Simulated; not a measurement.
# Simulated STM of 1T-HgF2, 2 layers, AA, part 2 of 3

Wanted: filled- and empty-state images of 1T-HgF2, 2 layers, AA.

Plane-wave DFT, LDA, built-in PAW (the session's first sound run).

So far. Step 2 (Relaxing the slab): The lattice constant a goes from 2.568 to 3.599 Å.

## Step 3: Band densities for the images

This step: plane-wave DFT, LDA, built-in PAW; Tersoff-Hamann images.

In the Tersoff-Hamann model the current follows the density of the states between the Fermi level and the bias, at the tip's place. That density is a faint tail, so the mesh is dense, empty bands are added and converged tightly, and narrow windows give the spectrum.

The cell differs from the one that the last finished run ended in (c 45.185 → 22.538 Å).

Input file input.yaml:

```yaml
crystal:
  lattice:
    - [3.5990337894, 0.0, 0.0]
    - [-1.7995168947, 3.1168546907, 0.0]
    - [0.0, 0.0, 22.5378002602]
  atoms:
    - { symbol: F, position: [0.6666666667, 0.3333333333, 0.3771441712] }
    - { symbol: Hg, position: [0.0, 0.0, 0.419591992] }
    - { symbol: F, position: [0.3333333333, 0.6666666667, 0.4612049286] }
    - { symbol: F, position: [0.6666666667, 0.3333333333, 0.5387950714] }
    - { symbol: Hg, position: [0.0, 0.0, 0.580408008] }
    - { symbol: F, position: [0.3333333333, 0.6666666667, 0.6228558288] }
kpoints:
  mp_grid: { grid: [30, 30, 1] }
hamiltonian:
  xc: lda
scf:
  occupations: { method: fermi_dirac, width: 0.05 }
  convergence: { dr2_threshold: 1.0e-09 }
  n_extra_bands: 13
efield:
  axis: 3
  dipole_correction: true
  ramp_position: 0.97
  ramp_width: 0.06
output:
  band_densities:
    - { e_range: [-0.8, 0] }
    - { e_range: [-2.0, 0] }
    - { e_range: [-3.0, 0] }
    - { e_range: [0, 0.8] }
    - { e_range: [0, 2.0] }
    - { e_range: [0, 3.0] }
    - { e_range: [-3.0, -2.8] }
    - { e_range: [-2.8, -2.6] }
    - { e_range: [-2.6, -2.4] }
    - { e_range: [-2.4, -2.2] }
    - { e_range: [-2.2, -2.0] }
    - { e_range: [-2.0, -1.8] }
    - { e_range: [-1.8, -1.6] }
    - { e_range: [-1.6, -1.4] }
    - { e_range: [-1.4, -1.2] }
    - { e_range: [-1.2, -1.0] }
    - { e_range: [-1.0, -0.8] }
    - { e_range: [-0.8, -0.6] }
    - { e_range: [-0.6, -0.4] }
    - { e_range: [-0.4, -0.2] }
    - { e_range: [-0.2, 0.0] }
    - { e_range: [0.0, 0.2] }
    - { e_range: [0.2, 0.4] }
    - { e_range: [0.4, 0.6] }
    - { e_range: [0.6, 0.8] }
    - { e_range: [0.8, 1.0] }
    - { e_range: [1.0, 1.2] }
    - { e_range: [1.2, 1.4] }
    - { e_range: [1.4, 1.6] }
    - { e_range: [1.6, 1.8] }
    - { e_range: [1.8, 2.0] }
    - { e_range: [2.0, 2.2] }
    - { e_range: [2.2, 2.4] }
    - { e_range: [2.4, 2.6] }
    - { e_range: [2.6, 2.8] }
    - { e_range: [2.8, 3.0] }
  band_residual_tolerance: 0.0001
  dos: { projected: true, e_range: [-5, 4] }
  write_potential: true
  write_density: true
  volumetric_format: npy
basis:
  ecutwfc: "600 eV"
```

On the command line:

```bash
$ dft run input.yaml --threads 2 --pin off --max-ram 3072MiB --backend cpu --events-out ev --progress --plain --runs-dir out
```

Numbers of over 12 decimals in the logs are rounded to 6 here.

Output:

```text
[...]
Crystal: 6 atoms, lattice volume = 252.822 Å³
Basis set: ecut = 600 eV, 8389 PW (Γ)
Bands: 47, of which v1, the nominal top of the filled ones, is band 34 counted from 1 (33 counted from 0)
Symmetry: 6 space group operations
k-points: 91 of 900 (time reversal used)
[...]
SCF iter   1: F=—  HF=-30216.533658 eV  |F-HF|=—  |Δ(HF+E_count)|=         —  Δρ=1.18e-2  dr2=2.71e-1  ethr=1.77e-3  p=0.000 e·Å  D=1.27e-14 V/Å  ΔV_dip=-0.00 eV  dr2_dipole=1.04e-9  V_vac-E_F(+/−)=7.18/7.18 eV  ⟨swp⟩=7.6  Hψ=21287  notcnv=0  defer=260
efield: sawtooth ramp at fractional position 0.9700 (set: `efield.ramp_position`, or a place that a band, a saddle search or an elastic batch's reference lends), width 0.0600; the density the first Hamiltonian is built on has a dipole p = 0.000 e·Å; the dipole correction subtracts the counter field D = 1.27e-14 V/Å, which shifts the + side's vacuum level by -0.00 eV against the − side's; the planar-averaged density in the ramp window peaks in size at 2.6e-6 e/Å³
[...]
SCF iter   2: F=—  HF=-30216.466230 eV  |F-HF|=—  |Δ(HF+E_count)|=   6.74e-2  Δρ=5.00e-3  dr2=2.73e-2  ethr=3.99e-4  p=0.000 e·Å  D=9.45e-6 V/Å  ΔV_dip=-0.00 eV  dr2_dipole=3.65e-10  V_vac-E_F(+/−)=7.39/7.39 eV  ⟨swp⟩=2.0  Hψ=8003  notcnv=0  defer=548
[...]
SCF iter  10: F=-30216.457824 eV  HF=-30216.457824 eV  |F-HF|=1.20e-10  |Δ(HF+E_count)|=  3.09e-10  Δρ=1.95e-7  dr2=9.47e-11  ethr=1.47e-12  p=-0.000 e·Å  D=-2.36e-7 V/Å  ΔV_dip=0.00 eV  dr2_dipole=2.03e-12  V_vac-E_F(+/−)=7.40/7.40 eV  ⟨swp⟩=3.0  Hψ=9733  notcnv=0
SCF 1 converged in 10 iterations: F = -30216.457824 eV  dr2 = 9.47e-11
[...]
SCF converged after 10 iterations
Free energy (F): -30216.457824 eV
[...]
Internal energy: -30216.457823 eV  (E = F + TS)
E sigma→0 (E₀):  -30216.457824 eV
Entropy (-TS):   -0.000001 eV (-0.000 meV/atom)
Fermi energy:    -2.326422 eV
Dipole field:    D = 0.000001 V/Å  (p = 0.000002 e·Å, saw-weighted, corrected)
Work function:   Φ+ = 7.4033 eV   Φ− = 7.4034 eV
Levels:          The Fermi level and band energies are counted from a zero that moves with the ramp; work functions are not
[...]
--- Band table (eV; the first three rows and the last of 91) ---
  k-point 0: bands = [... 30 lower, -3.1158, -3.1158, -2.9536, -2.9536, -1.8152, -0.5684, 2.9719, 4.3542, ... 9 higher]
  k-point 1: bands = [... 30 lower, -3.1330, -3.1222, -2.9777, -2.9586, -1.7774, -0.5469, 2.9934, 4.3715, ... 9 higher]
  k-point 2: bands = [... 30 lower, -3.1824, -3.1406, -3.0480, -2.9732, -1.6668, -0.4831, 3.0566, 4.4227, ... 9 higher]
  k-point 90: bands = [... 30 lower, -4.0317, -4.0317, -3.6670, -3.6670, 1.7266, 2.1446, 5.5910, 6.7465, ... 9 higher]
--- Band densities, each state counted as filled ---
  window                                       electrons  max residual (eV)  cut levels
  e_range: [-0.8, 0]                            0.408889             2.3e-6           0
  e_range: [-2, 0]                              8.000000             2.8e-6           0
  e_range: [-3, 0]                             13.102222             3.2e-6           0
  e_range: [0, 0.8]                             0.068889             3.0e-5           0
  e_range: [0, 2]                               0.497778             3.0e-5           0
  e_range: [0, 3]                               1.404444             3.0e-5           0
  e_range: [-3, -2.8]                           1.773333             3.2e-6           0
  e_range: [-2.8, -2.6]                         2.086667             2.5e-6           0
  e_range: [-2.6, -2.4]                         1.242222             2.1e-6           0
  e_range: [-2.4, -2.2]                         0.000000                  -           0
  e_range: [-2.2, -2]                           0.000000                  -           0
  e_range: [-2, -1.8]                           0.506667             2.5e-6           0
  e_range: [-1.8, -1.6]                         1.622222             2.7e-6           0
  e_range: [-1.6, -1.4]                         0.960000             2.3e-6           0
  e_range: [-1.4, -1.2]                         0.915556             2.3e-6           0
  e_range: [-1.2, -1]                           1.953333             2.3e-6           0
  e_range: [-1, -0.8]                           1.633333             2.8e-6           0
  e_range: [-0.8, -0.6]                         0.408889             2.3e-6           0
  e_range: [-0.6, -0.4]                         0.000000                  -           0
  e_range: [-0.4, -0.2]                         0.000000                  -           0
  e_range: [-0.2, 0]                            0.000000                  -           0
  e_range: [0, 0.2]                             0.000000                  -           0
  e_range: [0.2, 0.4]                           0.000000                  -           0
  e_range: [0.4, 0.6]                           0.015556             3.0e-5           0
  e_range: [0.6, 0.8]                           0.053333             2.9e-5           0
  e_range: [0.8, 1]                             0.053333             1.9e-5           0
  e_range: [1, 1.2]                             0.040000             3.0e-5           0
  e_range: [1.2, 1.4]                           0.053333             2.7e-5           0
  e_range: [1.4, 1.6]                           0.053333             2.8e-5           0
  e_range: [1.6, 1.8]                           0.082222             3.0e-5           0
  e_range: [1.8, 2]                             0.146667             2.5e-5           0
  e_range: [2, 2.2]                             0.160000             2.2e-5           0
  e_range: [2.2, 2.4]                           0.173333             2.2e-5           0
  e_range: [2.4, 2.6]                           0.200000             2.5e-5           0
  e_range: [2.6, 2.8]                           0.160000             2.7e-5           0
  e_range: [2.8, 3]                             0.213333             2.8e-5           0
```

The job ended after 3.8 min (2 threads of Arm Neoverse N1, shared host; peak memory 1.9 GiB; 7.5 min of CPU time).

Reading the cycles: dr2 is the Hartree energy of the density residual (eV), the measure of convergence; HF is the Harris–Foulkes estimate of the energy, which meets the free energy F at convergence.

Numbers from this step:

```yaml
dipole_along_the_normal: 2.05e-6 e·Å
decay_constant_at_minus_0p8_v: 1.537 Å⁻¹
decay_constant_at_minus_2_v: 1.677 Å⁻¹
decay_constant_at_minus_3_v: 1.690 Å⁻¹
decay_constant_at_plus_0p8_v: 1.320 Å⁻¹
decay_constant_at_plus_2_v: 1.256 Å⁻¹
decay_constant_at_plus_3_v: 1.222 Å⁻¹
```

Tip height over the top atom over a1 and a2. Constant current at the density 8.397e-08 e/Å^3, sample bias +2 V.

Ten even steps from '_' (4.996 Å) to '@' (5.010 Å), each cell a mean:
```
::::::::::::::::--------------------------::::::::::::::::::
::::::::::::::------====++++++++======----::::::::::::::::::
::::::::::----====++++**********++++====----::::::::::::::::
::::::::----==++++**############**++++==----::::::..........
::::::--====++**####%%%%%%%%%%##**++++==--::::::............
::::--==++++**##%%@@@@@@@@@@%%##**++====--::::....______....
::::--==++**##%%@@@@@@@@@@%%%%##**++==--::::....________....
::--====**####@@@@@@@@@@@@%%##**++==--::::..____________..::
::--==++**##%%@@@@@@@@@@%%##**++==--::::..______________..::
::--==++**####%%%%%%%%##****++----::....________________..::
::--==++**####%%%%####**++==----::..____________________..::
::--====++**********++====--::....______________________..::
::--====++++++++++====----::....________________________..::
::----============----::::..____________________________..::
::::--------------::::....______________________________..::
::::::::----::::::......________________________________....
::::::::::::::::....____________________________________....
::::::::::::......______________________________________....
::::::::::......______________________________________......
::::::::::......____________________________________......::
::::::::::..............................................::::
::::::::::..........::::::::::::::::::::::::..........::::::
```
Columns: a1 from 0 to 0.967; rows upwards: a2 from 0 to 0.967.

Tip height over the top atom over a1 and a2. Constant current at the density 3.735e-05 e/Å^3, sample bias +3 V.

Values in Å, 12 rows by 16 columns, each cell a mean:
```
3.013 3.013 3.012 3.011 3.009 3.009 3.008 3.008 3.008 3.008 3.009 3.009 3.011 3.012 3.013 3.013
3.011 3.012 3.014 3.016 3.019 3.021 3.022 3.022 3.021 3.019 3.017 3.015 3.012 3.011 3.010 3.010
3.007 3.012 3.017 3.023 3.028 3.031 3.032 3.031 3.027 3.022 3.016 3.011 3.006 3.003 3.002 3.003
3.003 3.012 3.020 3.028 3.033 3.035 3.035 3.031 3.025 3.017 3.008 3.000 2.994 2.991 2.992 2.996
3.000 3.011 3.022 3.030 3.034 3.034 3.031 3.024 3.014 3.002 2.991 2.982 2.977 2.977 2.981 2.989
2.999 3.011 3.022 3.029 3.030 3.028 3.022 3.011 2.998 2.984 2.973 2.965 2.963 2.965 2.973 2.985
2.999 3.011 3.020 3.024 3.023 3.017 3.006 2.993 2.978 2.965 2.955 2.950 2.951 2.959 2.971 2.984
3.001 3.011 3.017 3.017 3.013 3.005 2.992 2.978 2.964 2.952 2.945 2.944 2.949 2.960 2.973 2.988
3.005 3.011 3.014 3.011 3.004 2.994 2.981 2.968 2.956 2.948 2.945 2.948 2.957 2.969 2.982 2.994
3.009 3.012 3.011 3.006 2.998 2.988 2.977 2.967 2.959 2.955 2.956 2.961 2.970 2.981 2.992 3.001
3.012 3.013 3.010 3.005 2.997 2.990 2.982 2.976 2.972 2.971 2.974 2.980 2.987 2.995 3.003 3.009
3.014 3.013 3.010 3.006 3.001 2.997 2.993 2.990 2.989 2.990 2.993 2.996 3.001 3.006 3.010 3.013
```
Columns: a1 from 0 to 0.967; rows upwards: a2 from 0 to 0.967.

Tip height over the top atom over a1 and a2. Constant current at the density 9.179e-09 e/Å^3, sample bias -2 V.

Values in Å, 12 rows by 16 columns, each cell a mean:
```
4.95 4.96 4.97 4.99 5.01 5.02 5.03 5.03 5.03 5.02 5.01 5.00 4.98 4.97 4.95 4.95
4.96 4.98 5.00 5.01 5.03 5.05 5.05 5.05 5.05 5.04 5.02 5.00 4.98 4.97 4.96 4.96
4.98 5.00 5.02 5.04 5.06 5.07 5.07 5.07 5.06 5.04 5.02 5.00 4.98 4.97 4.96 4.97
5.00 5.02 5.04 5.06 5.07 5.08 5.08 5.07 5.05 5.03 5.01 4.99 4.98 4.97 4.97 4.98
5.01 5.03 5.05 5.07 5.07 5.08 5.07 5.06 5.04 5.02 5.00 4.98 4.97 4.97 4.98 4.99
5.02 5.04 5.05 5.06 5.06 5.06 5.05 5.04 5.02 5.00 4.98 4.97 4.96 4.97 4.98 5.00
5.02 5.03 5.04 5.04 5.04 5.04 5.03 5.01 4.99 4.98 4.97 4.96 4.96 4.97 4.98 5.00
5.01 5.02 5.02 5.02 5.02 5.01 5.00 4.99 4.97 4.96 4.96 4.96 4.96 4.97 4.98 4.99
4.99 4.99 4.99 4.99 4.99 4.98 4.98 4.97 4.96 4.96 4.96 4.96 4.96 4.97 4.98 4.98
4.97 4.97 4.97 4.97 4.97 4.97 4.97 4.97 4.97 4.97 4.97 4.97 4.97 4.97 4.97 4.97
4.95 4.95 4.96 4.96 4.97 4.97 4.98 4.98 4.98 4.98 4.98 4.98 4.97 4.97 4.96 4.96
4.95 4.95 4.96 4.97 4.98 4.99 5.00 5.01 5.01 5.00 5.00 4.99 4.98 4.97 4.96 4.95
```
Columns: a1 from 0 to 0.967; rows upwards: a2 from 0 to 0.967.

Tip height over the top atom over a1 and a2. Constant current at the density 1.543e-08 e/Å^3, sample bias -3 V.

Ten even steps from '0' (4.94 Å) to '9' (5.08 Å), each cell a mean:
```
000112234455566665554332210000
001123345566677766654432210000
011234456677787776655432210000
122345667888888877655432211001
233456778899998887655432111111
334567789999999877654332111112
345677899999998876654322111223
456678999999998776543322112233
456788999999987765443221112234
566788899998877654432221122334
566778888888766544322111122334
556777777776655433221111122344
556666766665544332211111122334
455555555554433222111111122334
344444444433322211111111122233
333333333332222111111111122223
222222222222211111111111112222
111111111111112222222211111111
111111111112222222222222111111
000000111222233333333222111100
000000112233344444433322111000
000001122334445555444332111000
```
Columns: a1 from 0 to 0.967; rows upwards: a2 from 0 to 0.967.

Density over a1 and a2. Constant height 5 Å over the top atom, sample bias +0.8 V.

Values in units of 1e-9 e/Å³, 12 rows by 16 columns, each cell a mean:
```
8.2 8.3 8.3 8.3 8.3 8.3 8.3 8.3 8.3 8.3 8.3 8.3 8.3 8.3 8.2 8.2
8.2 8.3 8.3 8.3 8.4 8.4 8.4 8.4 8.4 8.4 8.3 8.3 8.3 8.3 8.2 8.2
8.3 8.3 8.3 8.4 8.4 8.5 8.5 8.5 8.4 8.4 8.3 8.3 8.3 8.2 8.2 8.2
8.3 8.3 8.4 8.4 8.5 8.5 8.5 8.5 8.4 8.4 8.3 8.3 8.2 8.2 8.2 8.3
8.3 8.4 8.4 8.5 8.5 8.5 8.5 8.4 8.4 8.3 8.3 8.2 8.2 8.2 8.2 8.3
8.3 8.4 8.4 8.4 8.5 8.4 8.4 8.4 8.3 8.3 8.2 8.2 8.2 8.2 8.2 8.3
8.3 8.3 8.4 8.4 8.4 8.4 8.3 8.3 8.3 8.2 8.2 8.2 8.2 8.2 8.2 8.3
8.3 8.3 8.3 8.3 8.3 8.3 8.3 8.3 8.2 8.2 8.2 8.2 8.2 8.2 8.2 8.3
8.3 8.3 8.3 8.3 8.3 8.3 8.2 8.2 8.2 8.2 8.2 8.2 8.2 8.2 8.2 8.3
8.3 8.3 8.3 8.2 8.2 8.2 8.2 8.2 8.2 8.2 8.2 8.2 8.2 8.2 8.2 8.2
8.2 8.2 8.2 8.2 8.2 8.2 8.2 8.2 8.2 8.2 8.2 8.2 8.2 8.2 8.2 8.2
8.2 8.2 8.2 8.2 8.3 8.3 8.3 8.3 8.3 8.3 8.3 8.3 8.3 8.2 8.2 8.2
```
Columns: a1 from 0 to 0.967; rows upwards: a2 from 0 to 0.967.

Local density of states 4 A over the top atom against energy, zero at the Fermi level of the run, which the smearing sets inside the gap; values in e/(Å³ eV):

```
energy (eV)  mean over the cell  over F (atom 6)  over Hg (atom 5)
      -2.90              1.4e-7           2.6e-7            8.1e-8
      -2.70              3.6e-7           6.0e-7            2.3e-7
      -2.50              4.2e-7           6.4e-7            3.1e-7
      -2.30                   0                0                 0
      -2.10                   0                0                 0
      -1.90              1.6e-7           2.4e-7            1.2e-7
      -1.70              2.7e-7           5.6e-7            1.5e-7
      -1.50              2.7e-7           4.4e-7            2.1e-7
      -1.30              2.7e-7           3.6e-7            2.2e-7
      -1.10              2.1e-7           2.5e-7            1.6e-7
      -0.90              9.3e-8           1.0e-7            7.4e-8
      -0.70              7.1e-9           6.7e-9            6.2e-9
      -0.50                   0                0                 0
      -0.30                   0                0                 0
      -0.10                   0                0                 0
       0.10                   0                0                 0
       0.30                   0                0                 0
       0.50              1.3e-7           1.4e-7            1.3e-7
       0.70              4.5e-7           4.8e-7            4.5e-7
       0.90              4.4e-7           4.7e-7            4.4e-7
       1.10              3.2e-7           3.4e-7            3.2e-7
       1.30              4.2e-7           4.5e-7            4.1e-7
       1.50              4.1e-7           4.4e-7            4.0e-7
       1.70              8.7e-7           9.2e-7            8.7e-7
       1.90              2.2e-6           2.2e-6            2.2e-6
       2.10              2.7e-6           2.8e-6            2.7e-6
       2.30              2.2e-6           2.3e-6            2.2e-6
       2.50              2.3e-6           2.4e-6            2.3e-6
       2.70              1.7e-6           1.9e-6            1.8e-6
       2.90              2.2e-6           2.4e-6            2.3e-6
```

States from 0 to 3 eV. The planar mean of the window's density by height over the top atom:

```
height over the top atom (Å)  planar mean of the window's density (e/Å³)
                        1.50                                     0.00116
                        1.75                                      6.8e-4
                        2.00                                      3.9e-4
                        2.25                                      2.2e-4
                        2.50                                      1.2e-4
                        2.75                                      6.8e-5
                        3.00                                      3.7e-5
                        3.25                                      2.0e-5
                        3.50                                      1.1e-5
                        3.75                                      6.0e-6
                        4.00                                      3.3e-6
                        4.25                                      1.8e-6
                        4.50                                      9.6e-7
                        4.75                                      5.2e-7
                        5.00                                      2.8e-7
                        5.25                                      1.5e-7
                        5.50                                      8.3e-8
                        5.75                                      4.5e-8
                        6.00                                      2.4e-8
                        6.25                                      1.3e-8
                        6.50                                      7.2e-9
                        6.75                                      3.9e-9
```

Projected DOS per atom over height of the atomic layer and energy from the Fermi level. Layers: F Hg F F Hg F from below.

Ten even steps from '_' (0.00 states/eV) to '@' (4.27 states/eV), each cell a mean:
```
__..____..__
__..____..__
____________
____________
____________
____________
____________
____________
____________
____________
____________
............
::--::::--::
::::::::::::
..________..
..__....__..
==::====::==
==--++++--==
::--::::--::
..==....==..
__##____##__
::@@....@@::
```
Columns: height of the atomic layer (Å) from 8.5 to 14.0 (not evenly spaced); rows upwards: energy from the Fermi level (eV) from -4.97 to 3.92.

Band density in the ca plane at fractional y = 0.000, with atoms of Hg within 0.2 Å of it.

Ten steps, logarithmic in the rise over the least value, from '0' (0.00 × 1e-2 Å⁻³) to '9' (5.00 × 1e-2 Å⁻³), each cell a mean:
```
00000000000000000000037996200003899610000000
00000000000000000000036885200003788510000000
00000000000000000000112431000011243101000000
00000000000000000001221002220122100222100000
00000000000000000002332012320133101232100000
00000000000000000001211111210111111121000000
00000000000000000000014663000002566300000000
00000000000000000000047996200004899620000000
00000000000000000000007994000000799400000000
```
Columns run along c (16.0 Å, from fractional 0.04 to 0.75 of the cell), rows up along a (3.6 Å). Atoms in or near the plane, at fractional coordinates: Hg at (0.42, 0.00), Hg at (0.58, 0.00).

Band density in the ca plane at fractional y = 0.000, with atoms of Hg within 0.2 Å of it.

Ten steps, logarithmic in the rise over the least value, from '0' (0.00 Å⁻³) to '9' (0.84 Å⁻³), each cell a mean:
```
00000000000000000000148997300014899620000000
00000000000000000000137886210014788520000000
00000000000000000001112432111111343211100000
00000000000000000012221002221222101222100000
00000000000000000012332002322233101232100000
00000000000000000001221111221122111122100000
00000000000000000000125664210112566411000000
00000000000000000000148997310015899620000000
00000000000000000000027995100012799510000000
```
Columns run along c (16.0 Å, from fractional 0.04 to 0.75 of the cell), rows up along a (3.6 Å). Atoms in or near the plane, at fractional coordinates: Hg at (0.42, 0.00), Hg at (0.58, 0.00).

[end of part 2 of 3]

[Logs are printed without paths, hosts, clocks, repeated set-up lines and the standing remarks that a program may print on its own settings, such as how far it seeks lower states.]

[Hosts, paths, dates, database ids (printed as entryN), source tags and the programs' standing remarks are cut or masked in the printed files.]
